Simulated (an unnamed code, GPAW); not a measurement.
# Geometry or basis: what sets the conductance of bicyclo[2.2.2]octane-1,4-dithiol between two Au chains, part 2 of 3

Aim: the conductance of bicyclo[2.2.2]octane-1,4-dithiol between two Au chains after relaxation, and whether geometry, basis or functional moves it most.

GPAW 26.7.0 and the unnamed code; unnamed-code plane waves; relaxation of the junction with the lead ends held; PAW set soft_1 (the session's first sound run).

So far, transmission at the Fermi level (one spin): step 3 (plane waves, PBE) 0.0294. Also conductance of the perfect lead (G₀): step 3 1.03.

## Step 4: GPAW, dzp

Localised orbitals split the wire into layers that couple to their neighbours alone, which is what the Green's function method needs; double zeta with polarisation is the usual level for numbers.

This step: GPAW LCAO, PAW setups; Landauer transmission from Green's functions with principal layers (ASE), zero bias (GPAW 26.7.0).

Input file run.py:

```python
import json
import numpy as np
from ase import Atoms
from ase.transport.calculators import TransportCalculator
from gpaw import GPAW, FermiDirac
from gpaw.lcao.tools import get_lcao_hamiltonian
from scipy.linalg import eigh

# The junction with lead layers at both ends, along the third cell vector
device = Atoms(
    ['Au', 'Au', 'Au', 'Au', 'Au', 'Au', 'S', 'H', 'H', 'H', 'C', 'C', 'C', 'H', 'H', 'C', 'H', 'H', 'C', 'H', 'H', 'C', 'C', 'C', 'H', 'H', 'H', 'S', 'Au', 'Au', 'Au', 'Au', 'Au', 'Au'],
    positions=[
        [5.69293, 6.09164, 1.30000],
        [5.69293, 6.09164, 3.90000],
        [5.69293, 6.09164, 6.50000],
        [5.69293, 6.09164, 9.10000],
        [5.87436, 7.12444, 11.49970],
        [5.24579, 6.32194, 13.89804],
        [4.21192, 6.57111, 15.89271],
        [7.16397, 6.79214, 16.72065],
        [6.35260, 8.31502, 17.10214],
        [6.06401, 4.59713, 17.26840],
        [6.50355, 7.28378, 17.44771],
        [5.15853, 6.55139, 17.49369],
        [5.38731, 5.10498, 17.96866],
        [4.43709, 4.55470, 17.95546],
        [4.04386, 8.29566, 18.15137],
        [4.22840, 7.27150, 18.50151],
        [3.25494, 6.76270, 18.52921],
        [8.12160, 6.76571, 18.84780],
        [7.14776, 7.27378, 18.87372],
        [7.33116, 8.29982, 19.21897],
        [6.94209, 4.55955, 19.43242],
        [5.99126, 5.10862, 19.41671],
        [6.21836, 6.55731, 19.88461],
        [4.87219, 7.28854, 19.92707],
        [5.31503, 4.60330, 20.11923],
        [5.02226, 8.32123, 20.26861],
        [4.21281, 6.79914, 20.65658],
        [7.16546, 6.59148, 21.48486],
        [6.14975, 6.32885, 23.48689],
        [5.49284, 7.11396, 25.88176],
        [5.69293, 6.09164, 28.28235],
        [5.69293, 6.09164, 30.88235],
        [5.69293, 6.09164, 33.48235],
        [5.69293, 6.09164, 36.08235]],
    cell=[[11.38585, 0.0, 0.0], [0.0, 12.18329, 0.0], [0.0, 0.0, 37.38235]],
    pbc=True)

# One principal layer of the lead: the first 3 atoms of the device
lead = Atoms(
    ['Au', 'Au', 'Au'],
    positions=[
        [5.69293, 6.09164, 1.30000],
        [5.69293, 6.09164, 3.90000],
        [5.69293, 6.09164, 6.50000]],
    cell=[[11.38585, 0.0, 0.0], [0.0, 12.18329, 0.0], [0.0, 0.0, 7.8]],
    pbc=True)

settings = dict(mode='lcao', basis='dzp', xc='PBE', h=0.2,
                occupations=FermiDirac(0.1), maxiter=250,
                mixer=dict(beta=0.1, nmaxold=8, weight=100.0),
                convergence=dict(density=0.0001))
energies = np.arange(-2, 2 + 1e-9, 0.025)
eta = 0.0001
n1, n2 = 1, 1
# k and -k transmit alike, so half of the mesh across the current serves
mesh = [(i, j) for i in range(n1) for j in range(n2) if (i, j) <= (-i % n1, -j % n2)]
weights = np.array([1 if (i, j) == (-i % n1, -j % n2) else 2 for i, j in mesh]) / (n1 * n2)


def ground_state(atoms, size, txt):
    atoms.calc = GPAW(kpts={'size': size, 'gamma': True}, symmetry={'tolerance': 1e-3}, txt=txt, **settings)
    atoms.get_potential_energy()
    return atoms.calc.get_fermi_level()


def blocks(atoms, fermi, points, nz, cells):
    """H - E_F S and S between cell 0 and the cells above it, at each point across the current."""
    kz = np.arange(nz) / nz
    calc = atoms.calc.fixed_density(kpts=[(*k, z) for k in points for z in kz], symmetry='off', txt=None)
    H, S = get_lcao_hamiltonian(calc)
    H = (H - fermi * S).reshape(len(H), len(points), nz, *S.shape[1:])
    S = S.reshape(H.shape[1:])
    phases = [np.exp(-2j * np.pi * kz * R) / nz for R in cells]
    return [(np.einsum('skzij,z->ksij', H, p), np.einsum('kzij,z->kij', S, p)) for p in phases]


def pair(a, b):
    return np.block([[a, b], [b.T.conj(), a]])


def count_channels(h, s, cells, nk=240):
    """Half the number of times that the lead's bands cross each energy, unfolded to its shortest repeat."""
    b = len(h) // cells
    bands = []
    for k in (np.arange(nk + 1) + 0.5) / nk:
        hk, sk = h[:b, :b].copy(), s[:b, :b].copy()
        for R in range(1, cells):
            phase, block = np.exp(2j * np.pi * k * R), slice(R * b, (R + 1) * b)
            hk += h[:b, block] * phase + (h[:b, block] * phase).T.conj()
            sk += s[:b, block] * phase + (s[:b, block] * phase).T.conj()
        w, u = eigh(sk)
        x = u[:, w > 1e-5] / w[w > 1e-5]**0.5  # drop near-dependent combinations
        bands.append(np.r_[eigh(x.T.conj() @ hk @ x, eigvals_only=True), [1e9] * (w <= 1e-5).sum()])
    below = np.array(bands)[:, :, None] < energies
    return (below[1:] != below[:-1]).sum((0, 1)) / 2


fermi_lead = ground_state(lead, (1, 1, 15), 'lead.txt')
fermi_device = ground_state(device, (1, 1, 2), 'device.txt')
T, channels, eigen, tail, misfit, shifts = [], [], [], 0.0, 0.0, []
for first in range(0, len(mesh), 96):
    points = [(i / n1, j / n2) for i, j in mesh[first:first + 96]]
    (H0k, S0k), (H1k, S1k), (H2k, _) = blocks(lead, fermi_lead, points, 5, range(3))
    [(Hk, Sk)] = blocks(device, fermi_device, points, 2, [0])
    tail = max(tail, abs(H2k).max())
    for H0, S0, H1, S1, H, S in zip(H0k, S0k, H1k, S1k, Hk, Sk):
        n = len(S0)
        # Shift the lead onto the potential of the device's first layer
        shift = ((H[:, 0, 0] - H0[:, 0, 0]) / S0[0, 0]).real.mean()
        shifts.append(shift)
        misfit = max(misfit, abs(H[:, :n, :n] - H0 - shift * S0).max())
        Tk, Ck, Ek = [], [], []
        for s in range(len(H)):
            t = s % len(H0)  # a lead without moments serves both spins
            h1, s1 = pair(H0[t] + shift * S0, H1[t] + shift * S1), pair(S0, S1)
            leads = dict(h1=h1, s1=s1, energies=energies, eta=eta, eta1=eta, eta2=eta)
            calc = TransportCalculator(h=H[s], s=S, eigenchannels=3, **leads)
            Tk.append(calc.get_transmission())
            Ek.append(np.sort(calc.eigenchannels_ne, axis=0)[::-1])
            Ck.append(count_channels(h1, s1, 6))
        T.append(Tk)
        channels.append(Ck)
        eigen.append(Ek)
T, channels = np.array(T), np.array(channels)
mean, open_channels = np.einsum('kse,k->se', T, weights), np.einsum('kse,k->se', channels, weights)

print(f'basis functions: device {len(S)}, principal layer {n}')
print(f'Fermi level: lead {fermi_lead:.4f} eV, device {fermi_device:.4f} eV; lead shifted by {np.mean(shifts):.4f} eV')
print(f'largest coupling past the next layer {tail:.2e} eV, largest misfit of the first layer {misfit:.3f} eV')
print('  E-E_F (eV)   ' + 'T (one spin)  channels')
for e, t, c in zip(energies, mean.T, open_channels.T):
    print(f'{e:10.3f}  ', *[f'{x:11.4e}' for x in t], *[f'{x:9.4f}' for x in c])

kT = 8.617333e-5 * 300
fine = np.linspace(energies[0], energies[-1], 4001)
both = np.exp(np.interp(fine, energies, np.log(np.maximum(mean.sum(0) * 2 / len(mean), 1e-30))))
fermi = lambda mu: 1 / (1 + np.exp(np.clip((fine - mu) / kT, -200, 200)))
slope = fermi(0) * (1 - fermi(0)) / kT
G = np.trapezoid(both * slope, fine) / 2
seebeck = -np.trapezoid(both * slope * fine, fine) / (2 * G * 300) * 1e6
print(f'conductance at 300 K: {G:.5g} G0 a cell; thermopower {seebeck:.4g} uV/K')
bias = [0.1, 0.2, 0.5, 1.0, 1.5, 2.0]
current = [38.74 * np.trapezoid(both * (fermi(V / 2) - fermi(-V / 2)), fine) for V in bias]
for V, I in zip(bias, current):
    print(f'current from the zero-bias T(E) at {V} V: {I:.5g} uA')
zero = abs(energies).argmin()
json.dump(dict(energies=energies.tolist(), T=mean.tolist(), channels=open_channels.tolist(), G=G, seebeck=seebeck,
               bias=bias, current=current, tail=tail, misfit=misfit, shift=np.mean(shifts), n_device=len(S), n_lead=n,
               fermi=[fermi_lead, fermi_device], energy=device.get_potential_energy(),
               moments=device.get_magnetic_moments().tolist(), mesh=mesh, weights=weights.tolist(),
               T_k=T[:, :, zero].tolist(), eigen=np.array(eigen[0]).tolist()), open('result.json', 'w'))
```

On the command line:

```console
> OMP_NUM_THREADS=1 OPENBLAS_NUM_THREADS=1 python run.py
```

This step gave:

```
conductance                                    : 0.08463 G₀
largest coupling past the next principal layer : 2.46e-7 eV
largest misfit of the first principal layer    : 0.09741 eV
shift that aligns the lead                     : -0.003706 eV
basis functions of the junction                : 370
basis functions of a principal layer           : 45
transmission at the Fermi level (one spin)     : 0.02592
```

One spin. Transmission, zone mean against energy, zero at the Fermi level:

```
energy (eV)  transmission, zone mean
     -2.000                    0.885
     -1.950                    0.990
     -1.900                    0.979
     -1.800                   0.0685
     -1.700                   0.0233
     -1.600                   0.0296
     -1.500                   0.0360
     -1.400                   0.0828
     -1.375                    0.314
     -1.300                    0.948
     -1.275                    0.963
     -1.200                   0.0595
     -1.100                   0.0934
     -1.000                    0.113
     -0.950                    0.128
     -0.900                   0.0929
     -0.800                   0.0313
     -0.700                   0.0118
     -0.600                  0.00505
     -0.500                  0.00514
     -0.400                   0.0303
     -0.300                    0.311
     -0.200                    0.926
     -0.100                    0.697
      0.000                   0.0259
      0.100                   3.9e-4
      0.200                   4.1e-5
      0.300                   1.4e-4
      0.400                   1.4e-4
      0.500                   1.1e-4
      0.600                   7.3e-5
      0.700                   4.5e-5
      0.800                   2.5e-5
      0.900                   1.2e-5
      1.000                   3.7e-6
      1.100                   2.6e-7
      1.200                   7.9e-7
      1.300                   5.2e-6
      1.400                   1.4e-5
      1.500                   2.7e-5
      1.600                   4.7e-5
      1.700                   7.5e-5
      1.800                   1.1e-4
      1.900                   1.7e-4
      2.000                   2.4e-4
```

Not self-consistent under bias; the bias window is split evenly. Table of current through one cell, from the zero-bias transmission by bias:

```
bias (V)  current through one cell, from the zero-bias transmission (μA)
   0.100                                                           0.824
   0.200                                                            2.50
   0.500                                                            11.3
   1.000                                                            14.9
   1.500                                                            15.1
   2.000                                                            16.5
```

The transmission of the three most open eigenchannels by energy, zero at the Fermi level:

```
energy (eV)  channel 1  channel 2  channel 3
     -2.000      0.875    0.00938     7.3e-4
     -1.800     0.0608    0.00767     7.7e-5
     -1.600     0.0234    0.00611     2.4e-5
     -1.400     0.0726     0.0102     9.9e-7
     -1.200     0.0511    0.00817     1.7e-4
     -1.000     0.0877     0.0229    0.00266
     -0.800     0.0294    0.00109     8.2e-4
     -0.600    0.00389    0.00112     2.8e-5
     -0.400     0.0301     2.0e-4     5.8e-6
     -0.200      0.926     1.5e-5     9.9e-8
      0.000     0.0259          0          0
      0.200     4.1e-5          0          0
      0.400     1.4e-4          0          0
      0.600     7.3e-5          0          0
      0.800     2.5e-5          0          0
      1.000     3.7e-6          0          0
      1.200     7.9e-7          0          0
      1.400     1.4e-5          0          0
      1.600     4.7e-5          0          0
      1.800     1.1e-4          0          0
      2.000     2.4e-4          0          0
```

At the Fermi level T is 0.0259 against 0.0294 in plane waves. One computed point stands apart from its neighbours (T = 3.6e-6 at 0.15 eV, between 8.3e-5 and 9.3e-6), which enters the thermal average. Couplings past the next layer reach 2.5e-7 eV, small enough to drop; the matrix elements of the cell's first layer differ from the bulk lead's by up to 0.097 eV. That layer keeps its own values in the calculation, and only beyond it is the lead taken as perfect. The Fermi levels of lead and junction count from different zeros of potential, one for each periodic cell; with both set to zero, the small remaining shift is what aligns them. Without spin-orbit coupling, which is large for these atoms, channel counts and T are those of the scalar-relativistic bands. By hand: G = 0.08463 × 77.48 μS = 6.56 μS, a resistance of 153 kΩ; at 0.1 V a linear junction would pass 0.656 μA, and the integral over the bias window gives 0.824 μA.

## Step 5: Single-zeta polarised basis

The second zeta is dropped, the polarisation orbitals stay.

run.py, as its differences from that of step 4:

```diff
@@ -59,3 +59,3 @@
 
-settings = dict(mode='lcao', basis='dzp', xc='PBE', h=0.2,
+settings = dict(mode='lcao', basis='szp(dzp)', xc='PBE', h=0.2,
                 occupations=FermiDirac(0.1), maxiter=250,
```

This step gave:

| Item | Value |
| --- | --- |
| conductance | 0.06145 G₀ |
| largest coupling past the next principal layer | 2.47e-7 eV |
| largest misfit of the first principal layer | 0.1180 eV |
| shift that aligns the lead | -0.009044 eV |
| basis functions of the junction | 246 |
| basis functions of a principal layer | 27 |
| transmission at the Fermi level (one spin) | 0.01682 |

One spin. The transmission, zone mean by energy, zero at the Fermi level:

```
energy (eV)  transmission, zone mean
     -2.000                   0.0880
     -1.800                  0.00701
     -1.600                   0.0154
     -1.400                    0.364
     -1.375                    0.525
     -1.200                  0.00729
     -1.050                    0.116
     -1.000                   0.0610
     -0.800                   0.0187
     -0.600                  0.00465
     -0.400                   0.0442
     -0.225                    0.892
     -0.200                    0.891
      0.000                   0.0168
      0.200                   1.2e-4
      0.400                   2.1e-4
      0.600                   1.2e-4
      0.800                   5.6e-5
      1.000                   2.1e-5
      1.200                   3.6e-6
      1.400                   4.9e-7
      1.600                   1.2e-5
      1.800                   4.6e-5
      2.000                   1.2e-4
```

The conductance, 0.0614 G₀, lies 27 % below that of the dzp run. One computed point stands apart from its neighbours (T = 1.3e-6 at 0.125 eV, between 9.7e-5 and 2.2e-5), which enters the thermal average.

## Step 6: Minimal basis

The minimal basis is the cheapest rung: no second zeta and no polarisation.

run.py, as its differences from that of step 5:

```diff
@@ -59,3 +59,3 @@
 
-settings = dict(mode='lcao', basis='szp(dzp)', xc='PBE', h=0.2,
+settings = dict(mode='lcao', basis='sz(dzp)', xc='PBE', h=0.2,
                 occupations=FermiDirac(0.1), maxiter=250,
```

This step gave:

| Item | Value |
| --- | --- |
| conductance | 0.03933 G₀ |
| largest misfit of the first principal layer | 0.1144 eV |
| shift that aligns the lead | -0.007123 eV |
| basis functions of the junction | 124 |
| basis functions of a principal layer | 18 |
| transmission at the Fermi level (one spin) | 0.009284 |

One spin. Table of transmission, zone mean by energy, zero at the Fermi level:

```
energy (eV)  transmission, zone mean
     -2.000                   0.0395
     -1.900                  0.00213
     -1.800                  0.00543
     -1.700                  0.00915
     -1.600                   0.0127
     -1.500                   0.0254
     -1.400                    0.400
     -1.375                    0.675
     -1.300                  0.00829
     -1.200                   0.0125
     -1.100                   0.0470
     -1.050                    0.113
     -1.000                   0.0590
     -0.900                   0.0313
     -0.800                   0.0162
     -0.700                  0.00773
     -0.600                  0.00397
     -0.500                  0.00578
     -0.400                   0.0344
     -0.300                    0.332
     -0.225                    0.857
     -0.200                    0.857
     -0.100                    0.315
      0.000                  0.00928
      0.100                   3.8e-5
      0.200                   8.9e-5
      0.300                   1.4e-4
      0.400                   1.1e-4
      0.500                   7.9e-5
      0.600                   4.8e-5
      0.700                   2.6e-5
      0.800                   1.1e-5
      0.900                   2.9e-6
      1.000                   2.6e-8
      1.100                   1.8e-6
      1.200                   7.9e-6
      1.300                   1.8e-5
      1.400                   3.4e-5
      1.500                   5.6e-5
      1.600                   8.5e-5
      1.700                   1.2e-4
      1.800                   1.7e-4
      1.900                   2.4e-4
      2.000                   3.4e-4
```

The conductance, 0.0393 G₀, lies 54 % below that of the dzp run. One computed point stands apart from its neighbours (T = 1.6e-7 at 0.125 eV, between 3.8e-5 and 2.2e-5), which enters the thermal average.

## Step 7: LDA in the dzp basis: xc = "LDA"

Back in the dzp basis, the functional changes from PBE to LDA, to set the spread between functionals beside that between bases.

run.py, as its differences from that of step 6:

```diff
@@ -59,3 +59,3 @@
 
-settings = dict(mode='lcao', basis='sz(dzp)', xc='PBE', h=0.2,
+settings = dict(mode='lcao', basis='dzp', xc='LDA', h=0.2,
                 occupations=FermiDirac(0.1), maxiter=250,
```

This step gave:

```
conductance                                    : 0.1243 G₀
largest coupling past the next principal layer : 2.28e-7 eV
largest misfit of the first principal layer    : 0.1059 eV
shift that aligns the lead                     : -0.01050 eV
basis functions of the junction                : 370
basis functions of a principal layer           : 45
transmission at the Fermi level (one spin)     : 0.04183
```

The conductance, 0.124 G₀, lies 47 % above that of the dzp run.

(Part 2 of 3 ends here.)

[Logs are printed without paths, hosts, clocks, repeated set-up lines and the standing remarks that a program may print on its own settings, such as how far it seeks lower states.]

[Hosts, paths, dates, database ids (printed as entryN), source tags and the programs' standing remarks are cut or masked in the printed files.]
